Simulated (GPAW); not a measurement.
Entries from a set of simulations; values are calculated unless marked as measured.

```cif
data_hf2ccl2
_symmetry_space_group_name_H-M 'P 1'
_symmetry_Int_Tables_number 1
_cell_length_a 3.4089
_cell_length_b 3.4089
_cell_length_c 19.9195
_cell_angle_alpha 90.000
_cell_angle_beta 90.000
_cell_angle_gamma 120.000
_cell_volume 200.46
loop_
_atom_site_label
_atom_site_type_symbol
_atom_site_fract_x
_atom_site_fract_y
_atom_site_fract_z
_atom_site_occupancy
Cl1 Cl 0.33333 0.66667 0.35141 1
Hf2 Hf 0.66667 0.33333 0.44128 1
C3 C 0.00000 0.00000 0.50000 1
Hf4 Hf 0.33333 0.66667 0.55872 1
Cl5 Cl 0.66667 0.33333 0.64859 1
_calc_subject 'Hf2CCl2 MXene monolayer: simulated STM images'
_calc_method 'GPAW, PAW setups; slab in vacuum (and 1 further level or step)'
_calc_program 'GPAW 26.7.0'
_calc_settings_of_one_run 'mode pw, cutoff 500 eV, PBE, k mesh (12, 12), fermi-dirac smearing, smearing width 0.05 eV, nbands 160, dipole on, probe 4.8 Å, height 3.5 Å, vac 7 Å, STM (-2, -1, 1.5) V'
_calc_cost '3 runs, 24 min in all on 1 thread of Arm Neoverse V2, shared host (the runs of this entry)'
_calc_notes 'The layer’s cell and atoms come from the relaxation; spin-orbit coupling and temperature are left out.'
_calc_work_function_upper_and_lower_face '3.901 and 3.907 eV'
_calc_dipole_along_the_normal '2.1e-4 e Å, near the numerical noise'
_calc_corrugation_at_minus_2_v '0.271 Å'
_calc_corrugation_at_minus_1_v '0.226 Å'
_calc_corrugation_at_1p5_v '0.0926 Å'
```

[Logs are printed without paths, hosts, clocks, repeated set-up lines and the standing remarks that a program may print on its own settings, such as how far it seeks lower states.]

[Hosts, paths, dates, database ids (printed as entryN), source tags and the programs' standing remarks are cut or masked in the printed files.]
